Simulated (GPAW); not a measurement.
# Calculated records

```json
{"subject": "A Ag chain with one Pd atom in line: transmission at several levels", "lattice_ang": [[9.0, 0.0, 0.0], [0.0, 9.0, 0.0], [0.0, 0.0, 34.3714]], "atoms": [["Ag", 0.5, 0.5, 0.0387], ["Ag", 0.5, 0.5, 0.1161], ["Ag", 0.5, 0.5, 0.1935], ["Ag", 0.5, 0.5, 0.2709], ["Ag", 0.5, 0.5, 0.3483], ["Ag", 0.5, 0.5, 0.4256], ["Pd", 0.5, 0.5, 0.5], ["Ag", 0.5, 0.5, 0.5744], ["Ag", 0.5, 0.5, 0.6517], ["Ag", 0.5, 0.5, 0.7291], ["Ag", 0.5, 0.5, 0.8065], ["Ag", 0.5, 0.5, 0.8839], ["Ag", 0.5, 0.5, 0.9613]], "method": "GPAW LCAO, PAW setups; Landauer transmission from Green's functions with principal layers (ASE), zero bias (and 1 further level or step)", "program": "GPAW 26.7.0", "settings_of_one_run": "DZP basis, PBE, grid spacing 0.2 Å, smearing width 0.1 eV, energies (-2, 2, 0.05) eV, broadening 0.0001 eV, 1×1×3 SCF mesh, 11 k-points along the leads, period 10.64 Å, temperature 77 K, bias (0.1, 0.2, 0.5, 1, 1.5, 2) V", "cost": "6 runs, 11 min in all on 1 thread of Arm Neoverse N1, shared host (the runs of this entry)", "notes": "The geometry was built from estimated bond lengths and not relaxed, so the numbers describe this model structure. The run had no spin polarisation, so a magnetic state, which chains and small molecules with open shells often have, wasn’t tested. The currents use the zero-bias T(E) throughout, which holds only while the bias is small against the distance to the nearest feature.", "results": {"conductance": "0.443 G₀", "transmission_at_the_fermi_level_mean_of_the_spins": "0.446", "thermopower": "-9.16 μV/K", "open_channels_of_the_lead_there": "1"}}
```

[Logs are printed without paths, hosts, clocks, repeated set-up lines and the standing remarks that a program may print on its own settings, such as how far it seeks lower states.]

[Hosts, paths, dates, database ids (printed as entryN), source tags and the programs' standing remarks are cut or masked in the printed files.]
